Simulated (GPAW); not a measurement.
CaBr2 (2H monolayer), treated twice.

The cell holds 3 atoms: 1 Ca and 2 Br. Cell: a = 4.125 Å, b = 4.125 Å, c = 14.700 Å, α = 90.0°, β = 90.0°, γ = 120.0°. Vacuum lies along c.

```xyz
3
Lattice="4.1246 0.0000 0.0000 -2.0623 3.5720 0.0000 0.0000 0.0000 14.7000" Properties=species:S:1:pos:R:3
Ca    0.0000    2.3813    7.3500
Br    2.0623    1.1907    9.1054
Br    2.0623    1.1907    5.5946
```

The structure was relaxed with PBE. The runs that relaxed it are not among those shown.

The first (GPAW, one-shot HSE06 on PBE, PAW, 6×6×1 mesh, static) moved the gap on the mesh from 4.20 eV to 5.61 eV.

What gap does the second give (GPAW, one-shot PBE0 on PBE, PAW, 6×6×1 mesh, static)?

6.42 eV, that is +0.80 eV from the first. A hybrid holds a fixed share of exchange, and no screening is computed.

Wall times in the study that this comes from, which may hold more runs than are used here (GPAW, CaBr2, 3 atoms, cutoff 450 eV), all on 8 MPI ranks of Arm Neoverse V1, shared host:

| run | level | k-mesh | wall time |
| --- | --- | --- | --- |
| SCF | PBE | 9×9×1 | 7.8 s |
| hybrid levels | HSE06 on PBE | 6×6×1 | 3.4 s |
| hybrid levels | PBE0 on PBE | 6×6×1 | 4.1 s |

Each time is that of one step. Some steps read the files of earlier runs, which need not all be listed here.

[Paths, hosts, dates, memory and timing lines, banners, echoed tables and standing remarks are left out of the program output.]

[Logs are printed without paths, hosts, clocks, repeated set-up lines and the standing remarks that a program may print on its own settings, such as how far it seeks lower states.]

[Runs of the session that timed out or met a known fault of the program may be left out.]

[Hosts, paths, dates, database ids (printed as entryN), source tags and the programs' standing remarks are cut or masked in the printed files.]
